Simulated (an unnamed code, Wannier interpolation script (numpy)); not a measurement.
## 1T TiBr2 monolayer: intrinsic Hall effects

Aim: the intrinsic anomalous Hall and Nernst conductivities of 1T TiBr2 monolayer, and how far they are converged.

Main program and level: unnamed code; PBE, plane waves, spinors with spin–orbit coupling; Wannier interpolation.

## 1. Set-up

The cell holds 3 atoms: 1 Ti and 2 Br. Its edges and angles: a = 3.842 Å, b = 3.842 Å, c = 16.230 Å, α = 90.0°, β = 90.0°, γ = 120.0°. own sheet built from covalent radii, 13 A of vacuum; start for a relaxation. Vacuum lies along c.

 

## 2. Coarse relaxation

The built sheet is only a guess, so atoms and in-plane cell are relaxed first, cheaply: no spin–orbit coupling and a coarse mesh. The height of the cell is held.

Input file input.yaml:

```yaml
crystal:
  lattice:
    - [3.8416, 0.0, 0.0]
    - [-1.9208, 3.326923, 0.0]
    - [0.0, 0.0, 16.23]
  atoms:
    - { symbol: Ti, position: [0.0, 0.0, 0.5], spin: 1.0 }
    - { symbol: Br, position: [0.33333333, 0.66666667, 0.5995455] }
    - { symbol: Br, position: [0.66666667, 0.33333333, 0.4004545] }
magnetization:
  spin_polarized: true
kpoints:
  mp_grid: { grid: [5, 5, 1] }
scf:
  occupations: { method: fermi_dirac, width: 0.05 }
  max_iter: 100
hamiltonian:
  xc: pbe
relax:
  adjacent_minimum: "off"
  f_tol: 0.05
  max_steps: 40
  cell: { fix: [c, alpha, beta] }
```

Started as:

```sh
dft run input.yaml --threads 4 --pin off --max-ram 10240MiB --backend cpu --events-out ev --progress --plain --runs-dir out
```

Numbers of over 12 decimals in the logs are rounded to 6 here.

The program printed:

```text
Engine: dft, aarch64-unknown-linux-gnu
Pseudopotentials: kind: paw
Pseudopotential: Ti, paw, valence charge 12, recommended cutoff 420 eV (normal), Ti.paw
Pseudopotential: Br, paw, valence charge 7, recommended cutoff 420 eV (normal), Br.paw
Functional definition: PBE
  parameter kappa = 0.804
  parameter beta = 0.066725
[...]
F+E_penalty+E_count = -8069.23126048 eV   max|allowed force component| = 9.851e-4 eV/Å   (the final SCF, on the basis selected at the relaxed cell)
  cell:  # Å, volume = 195.9566 Å³
    - [3.733837, 0.0, 0]
    - [-1.866918, 3.233598, 0]
    - [0, 0, 16.23]
  atoms:
    - { symbol: Ti, position: [0, 0, 0.5] }
    - { symbol: Br, position: [0.333333, 0.666667, 0.598563] }
    - { symbol: Br, position: [0.666667, 0.333333, 0.401437] }
[key lines of the parts left out:]
SCF converged after 8 iterations
Magnetization: 1.9947 μB (13.9973 up, 12.0027 down)
Free energy (F): -8069.231260 eV
Fermi energy:    0.782189 eV
P = ⅓ Tr σ = -0.0037 GPa (-0.037 kbar)
```

Elapsed: 6 s, on 4 threads of Arm Neoverse V1, shared host; peak memory 0.47 GiB.

Relaxation path:

| step | energy less that of the first step (eV) | largest force component (eV/Å) | pressure (GPa) | volume (Å³) |
| --- | --- | --- | --- | --- |
| 1 | 0.0000 | 0.3698 | -1.04 | 207.43 |
| 2 | -0.0291 | 0.2814 | 0.30 | 201.83 |
| 3 | -0.0460 | 0.0103 | -0.12 | 199.51 |
| 4 | -0.0483 | 0.0153 | -0.06 | 196.59 |
| 5 | -0.0485 | 0.0011 | -0.01 | 195.96 |
| 6* | -0.0480 | 0.0010 | 0.00 | 195.96 |

Relaxation steps marked * repeat the geometry before them on a plane-wave basis chosen anew for their cell, so energy and pressure can jump there.

The run keeps the 12 symmetry operations that it works with, so distortions that break them were not tested.

| cell as run | before | after | change |
| --- | --- | --- | --- |
| a (Å) | 3.842 | 3.734 | -2.8 % |
| b (Å) | 3.842 | 3.734 | -2.8 % |

The atoms that moved most (Å, along periodic axes as changes of fractional coordinates times the final cell, across vacuum about the mean position):

| atom | dx | dy | dz | length |
| --- | --- | --- | --- | --- |
| Br2 | 0.000 | 0.000 | -0.016 | 0.016 |
| Br3 | 0.000 | 0.000 | 0.016 | 0.016 |

Final coordinates:

```xyz
3
Lattice="3.7338 0.0000 0.0000 -1.8669 3.2336 0.0000 0.0000 0.0000 16.2300" Properties=species:S:1:pos:R:3
Ti    0.0000    0.0000    8.1150
Br    0.0000    2.1557    9.7147
Br    1.8669    1.0779    6.5153
```

## 3. Relaxation

A finer mesh and a tighter force limit carry the relaxation on; a new start also renews the basis for the changed cell.

input.yaml, the sections that differ from step 2:

```yaml
crystal:
  lattice:
    - [3.7338369689, 0.0, 0.0]
    - [-1.8669184844, 3.2335976686, 0.0]
    - [0.0, 0.0, 16.23]
  atoms:
    - { symbol: Ti, position: [0.0, 0.0, 0.5], spin: 1.0 }
    - { symbol: Br, position: [0.3333333333, 0.6666666667, 0.5985628053] }
    - { symbol: Br, position: [0.6666666667, 0.3333333333, 0.4014371947] }
kpoints:
  mp_grid: { grid: [7, 7, 1] }
relax:
  adjacent_minimum: "off"
  f_tol: 0.01
  max_steps: 60
  cell: { fix: [c, alpha, beta] }
# magnetization, scf, hamiltonian: as in step 2
```

The program printed:

```text
[...]
Crystal: 3 atoms, lattice volume = 195.957 Å³
Basis set: ecut = 420 eV, 3871 PW (Γ), exchange–correlation on 50×50×240 points (8 copies of the dense FFT grid, shifted against one another)
Bands: 18, of which v1, the nominal top of the filled ones, is band 13 counted from 1 (12 counted from 0)
Symmetry: 12 space group operations
[...]
P = ⅓ Tr σ = 0.0058 GPa (0.058 kbar)
--- Relaxed structure (3 steps of the walk, 3 accepted, 1 SCFs on fresh bases) ---
[...]
cell:  # Å, volume = 196.2177 Å³
    - [3.736324, -2.8886695789141748e-11, 0]
    - [-1.868162, 3.235751, 0]
    - [0, 0, 16.23]
  atoms:
    - { symbol: Ti, position: [0, 0, 0.5] }
    - { symbol: Br, position: [0.333333, 0.666667, 0.598336] }
    - { symbol: Br, position: [0.666667, 0.333333, 0.401664] }
[key lines of the parts left out:]
SCF converged after 7 iterations
Magnetization: 1.9977 μB (13.9989 up, 12.0011 down)
Free energy (F): -8069.230813 eV
Fermi energy:    0.743365 eV
```

It took 4.9 s on 4 threads; peak memory 0.48 GiB; 17 s of CPU time.

Little changed from the start: no atom moved by 0.005 Å and no cell edge by 0.1 %.

The relaxations use PAW potentials, the runs below norm-conserving ones.

## 4. Self-consistent run

Anomalous and spin Hall currents need spin–orbit coupling here, so the states are spinors from the start. The run fixes the density and the energy scale for the windows of the Wannier step. With the coupling on, the direction of the moments lowers the symmetry and decides which components may be finite. A path through the zone is solved too, as a test for the model.

Starting order: parallel moments, majority spin along (0.00, 0.00, 1.00).

Input file input.yaml:

```yaml
crystal:
  lattice:
    - [3.7363239978, 0.0, 0.0]
    - [-1.8681619989, 3.2357514989, 0.0]
    - [0.0, 0.0, 16.23]
  atoms:
    - { symbol: Ti, position: [0.0, 0.0, 0.5], spin: 1.0, spin_axis: [0.0, 0.0, 1.0] }
    - { symbol: Br, position: [0.3333333333, 0.6666666667, 0.5983357669] }
    - { symbol: Br, position: [0.6666666667, 0.3333333333, 0.4016642331] }
kpoints:
  mp_grid: { grid: [7, 7, 1] }
  band_path:
    path:
      - [0.0, 0.0, 0.0]
      - [0.5, 0.0, 0.0]
      - [0.3333333333, 0.3333333333, 0.0]
      - [0.0, 0.0, 0.0]
    npoints: 15
scf:
  occupations: { method: fermi_dirac, width: 0.05 }
  n_extra_bands: 12
  max_iter: 120
hamiltonian:
  xc: pbe
  pseudopotentials: { kind: nc_fr }
magnetization:
  noncollinear: true
  spin_orbit: true
basis:
  ecutwfc: 910.0
output:
  write_bands: true
  eigenvalues: true
checkpoint:
  write: ck
```

The program printed:

```text
Warning: basis.ecutwfc = 910 eV is below the records' recommended 1142.878222 eV, and the density's cutoff is lower with it unless basis.ecutrho_ratio is high enough to keep the records' density cutoff: compare with a run at a higher cutoff
[...]
Crystal: 3 atoms, lattice volume = 196.218 Å³
Basis set: ecut = 910 eV, 12121 PW (Γ)
Bands: 38, of which v1, the nominal top of the filled ones, is band 26 counted from 1 (25 counted from 0)
Symmetry: 6 space group operations + 6 with time reversal
[...]
k-points: 8 of 49 (time reversal used)
Projection manifold: j_resolved (fully-relativistic pseudo-atomic orbitals)
[...]
Starting moments: Σ|m| = 1 μB on 1 of 3 sites
[...]
SCF iter   6: F=—  HF=-2474.542219 eV  |F-HF|=—  |Δ(HF+E_count)|=   1.56e-4  Δρ=4.41e-4  dr2=1.76e-4  dr2_m=2.21e-5  ethr=9.59e-6  |M|=2.00e0 ∫|m|=2.07e0 μB  |m|>n=0.0e0 m-floor=0.0e0 τ_xc=2.8e-3 mc-row=0.0e0 uncertified=26054  β_m=0.30  ⟨swp⟩=2.0  Hψ=411  notcnv=0  defer=26
[...]
spin-set hold released at iteration 6 (site moments contracting): the magnetisation degrees of freedom join the quasi-Newton model from the next iteration; the mixer history was flushed
SCF iter   7: F=—  HF=-2474.542263 eV  |F-HF|=—  |Δ(HF+E_count)|=   4.35e-5  Δρ=2.80e-4  dr2=7.35e-5  dr2_m=1.04e-5  ethr=6.78e-7  |M|=2.00e0 ∫|m|=2.07e0 μB  |m|>n=7.9e-3 m-floor=8.2e-3 τ_xc=3.0e-3 mc-row=8.2e-3 uncertified=23436  β_m=0.55  ⟨swp⟩=2.2  Hψ=463  notcnv=0  defer=26
[...]
SCF iter  13: F=-2474.542392 eV  HF=-2474.542392 eV  |F-HF|=8.48e-10  |Δ(HF+E_count)|=   1.29e-8  Δρ=2.33e-6  dr2=4.82e-9  dr2_m=3.64e-9  ethr=8.30e-11  |M|=2.00e0 ∫|m|=2.07e0 μB  |m|>n=0.0e0 m-floor=0.0e0 τ_xc=4.5e-3 mc-row=0.0e0 uncertified=5612  ⟨swp⟩=4.0  Hψ=877  notcnv=0
SCF 1 converged in 13 iterations: F = -2474.542392 eV  dr2 = 4.82e-9
NSCF: frozen V_eff on 46 k-points
SCF converged after 13 iterations
Magnetization: |M| = 1.9992 μB,  M = (+0.0000, +0.0000, +1.9992) μB
Absolute magnetization: 2.0704 μB (∫|m|)
  site 0: m = (+0.0000, +0.0000, +1.5247) μB, |m| = 1.5247 μB  (R = 1.11 Å)
  site 1: m = (+0.0000, -0.0000, +0.0050) μB, |m| = 0.0050 μB  (R = 1.11 Å)
  site 2: m = (+0.0000, +0.0000, +0.0050) μB, |m| = 0.0050 μB  (R = 1.11 Å)
Free energy (F): -2474.542392 eV
[...]
Internal energy: -2474.523961 eV  (E = F + TS)
E sigma→0 (E₀):  -2474.533177 eV
Entropy (-TS):   -0.018431 eV (-6.144 meV/atom)
Fermi energy:    0.723390 eV
[...]
--- Band table (eV; the first three rows and the last of 8) ---
  k-point 0: bands = [... 22 lower, -2.4726, -2.4548, 0.0606, 0.0613, 0.2083, 1.8360, 1.9100, 1.9136, ... 8 higher]
  k-point 1: bands = [... 22 lower, -2.8374, -2.7762, -0.0288, 0.2739, 0.4160, 1.7084, 1.7429, 2.0035, ... 8 higher]
  k-point 2: bands = [... 22 lower, -3.2325, -3.1595, -0.3057, 0.6220, 0.7452, 1.3299, 1.9247, 2.0746, ... 8 higher]
  k-point 7: bands = [... 22 lower, -3.9424, -3.8587, 0.3994, 0.4755, 0.8622, 2.0049, 2.1458, 2.2066, ... 8 higher]
```

Elapsed: 57 s, on 4 threads; peak memory 1.8 GiB.

This step gave:

```yaml
fermi_energy: 0.7234 eV
magnetization: 1.999 μB
```

Spin moment about the atom, smooth weight 0.5 Å wide by atom:

| atom | x (μB) | y (μB) | z (μB) | size |
| --- | --- | --- | --- | --- |
| Ti1 | 0.00 | 0.00 | 1.41 | 1.41 |
| Br2 | 0.00 | 0.00 | 0.03 | 0.03 |
| Br3 | 0.00 | 0.00 | 0.03 | 0.03 |

The run ends ferromagnetic, in the typed pattern.

The cutoff lies under the one recommended for these potentials, to save time; total energies need not be converged at it.

## 5. Topological invariants

The run restarts from the converged density, follows the filled states over planes of the zone, and reads parities where the symmetry of the state allows it.

input.yaml, the sections that differ from step 4:

```yaml
kpoints:
  mp_grid: { grid: [7, 7, 1] }
checkpoint:
  read: ck
output:
  topological_invariants: true
# crystal, scf, hamiltonian, magnetization, basis: as in step 4
```

The program printed:

```text
[...]
Crystal: 3 atoms, lattice volume = 196.218 Å³
Basis set: ecut = 910 eV, 12121 PW (Γ)
Bands: 38, of which v1, the nominal top of the filled ones, is band 26 counted from 1 (25 counted from 0)
Symmetry: 6 space group operations + 6 with time reversal
[...]
k-points: 8 of 49 (time reversal used)
[...]
smallest direct gap kept (no minimum is searched for): 0.0318 eV, known to 4.4e-3 eV, at k = (0.2801, 0.3594, 0.0000) in reciprocal vectors
  plane       C
  k3 = 0      –   in a cell that reaches it, or an image of one, bands 26 and 27 are not found separated: smallest gap kept 0.0318 eV, known to 4.4e-3 eV, at k = (0.2801, 0.3594, 0.0000) in reciprocal vectors
[key lines of the parts left out:]
Converged-ψ floor refinement (derivative, response, wavefunction or occupation consumer): ⟨swp⟩=8.4  Hψ=1377  notcnv=0
SCF converged after 3 iterations
Magnetization: |M| = 1.9992 μB,  M = (+0.0000, +0.0000, +1.9992) μB
Free energy (F): -2474.542392 eV
Fermi energy:    0.723385 eV
```

The job ended after 58 s (4 threads; peak memory 1.8 GiB; 3.6 min of CPU time).

Planes of the zone:

| normal | place | result |
| --- | --- | --- |
| b3 | centre | bands touch or are unresolved |

The lowest 26 bands and the next ones touch, or come too close for this mesh to tell, so no index of the whole zone is read.

## 6. Wannier functions

Hall sums need up to millions of k-points, far too many to solve directly. Wannier functions carry the Hamiltonian from a coarse mesh to any point. States in the frozen window are kept exactly on the mesh, and the wide outer window gives the s and p orbitals states to project on.

Trial orbitals: Ti 4s, Ti 3d, Br 4s and Br 4p (28 spinor functions). The windows are counted from the Fermi energy of the run before: outer to 10.2 eV above it, frozen to 1.9 eV.

Changes to input.yaml since step 5:

```diff
@@ -25,3 +25,12 @@
   read: ck
+  post_process_only: true
 output:
-  topological_invariants: true
+  wannier:
+    kmesh: [4, 4, 1]
+    projections:
+      - { species: Ti, l: s, shell: 4 }
+      - { species: Ti, l: d, shell: 3 }
+      - { species: Br, l: s, shell: 4 }
+      - { species: Br, l: p, shell: 4 }
+    seedname: w
+    disentanglement: { window: [-16.64, 10.87], frozen_window: [-16.64, 2.64] }
```

The program printed:

```text
[...]
Crystal: 3 atoms, lattice volume = 196.218 Å³
Basis set: ecut = 910 eV, 12121 PW (Γ)
Bands: 38, of which v1, the nominal top of the filled ones, is band 26 counted from 1 (25 counted from 0)
Symmetry: 6 space group operations + 6 with time reversal
[...]
k-points: 8 of 49 (time reversal used)
Projection manifold: j_resolved (fully-relativistic pseudo-atomic orbitals)
[...]
SCF 1: post-processed at a frozen density
[...]
WARN: eigensolver did not converge in 6 slots of this pass, the one above among them; of largest residual over every band (k=4): 4 band(s) unlocked (lowest unlocked band 34, counted from 0; max residual 4.29e-2 eV among the unlocked bands, 4.29e-2 eV over every band); of lowest unlocked band (k=1): band 34
the Wannier pass solved 6 of the 16 points of its mesh, and has the states at the others by symmetry: states obtained by the crystal's operations at points that were solved too leave a residual of 4.79e-13 eV (read by the count's bands and the next), within 1.67e-5 eV
[...]
post-processed at a frozen density (a non-self-consistent diagonalisation pass)
Frozen density: held to its close (this run's Kohn–Sham map moves it by 1.002 times the closing residual that it is held to, a close tighter than 2.5e-8 e/Å³ being held as that figure; up to 4 times is held)
Magnetization: |M| = 1.9992 μB,  M = (+0.0000, +0.0000, +1.9992) μB
Absolute magnetization: 2.0704 μB (∫|m|)
  site 0: m = (+0.0000, +0.0000, +1.5247) μB, |m| = 1.5247 μB  (R = 1.11 Å)
  site 1: m = (+0.0000, -0.0000, +0.0050) μB, |m| = 0.0050 μB  (R = 1.11 Å)
  site 2: m = (+0.0000, +0.0000, +0.0050) μB, |m| = 0.0050 μB  (R = 1.11 Å)
Free energy (F): -2474.542392 eV
[...]
Internal energy: -2474.523961 eV  (E = F + TS)
E sigma→0 (E₀):  -2474.533177 eV
Entropy (-TS):   -0.018431 eV (-6.144 meV/atom)
Fermi energy:    0.723390 eV
[...]
--- Band table (eV; the first three rows and the last of 8) ---
  k-point 0: bands = [... 22 lower, -2.4726, -2.4548, 0.0606, 0.0613, 0.2083, 1.8360, 1.9100, 1.9136, ... 8 higher]
  k-point 1: bands = [... 22 lower, -2.8374, -2.7762, -0.0288, 0.2739, 0.4160, 1.7084, 1.7429, 2.0035, ... 8 higher]
  k-point 2: bands = [... 22 lower, -3.2325, -3.1595, -0.3057, 0.6220, 0.7452, 1.3299, 1.9247, 2.0746, ... 8 higher]
  k-point 7: bands = [... 22 lower, -3.9424, -3.8587, 0.3994, 0.4755, 0.8622, 2.0049, 2.1458, 2.2066, ... 8 higher]
```

The job ended after 85 s (4 threads; peak memory 2.2 GiB; 5.6 min of CPU time).

The run warns that some states missed the solver's threshold; the test on the path below shows whether that reached the model.

The run wrote the overlaps, projections and energies for the next step.

(Continued in part 2 of 2.)

[Logs and program files are shortened in this print: banners, set-up blocks, solver, clock and traceback lines can be left out without a mark of their own.]

[Logs are printed without paths, hosts, clocks, repeated set-up lines and the standing remarks that a program may print on its own settings, such as how far it seeks lower states.]

[Hosts, paths, dates, database ids (printed as entryN), source tags and the programs' standing remarks are cut or masked in the printed files.]

[Where a cell is said to come from a database of computed structures, the database is the Materials Project.]

[Lattice constants of own cells that a recipe calls measured were typed without a cited source.]
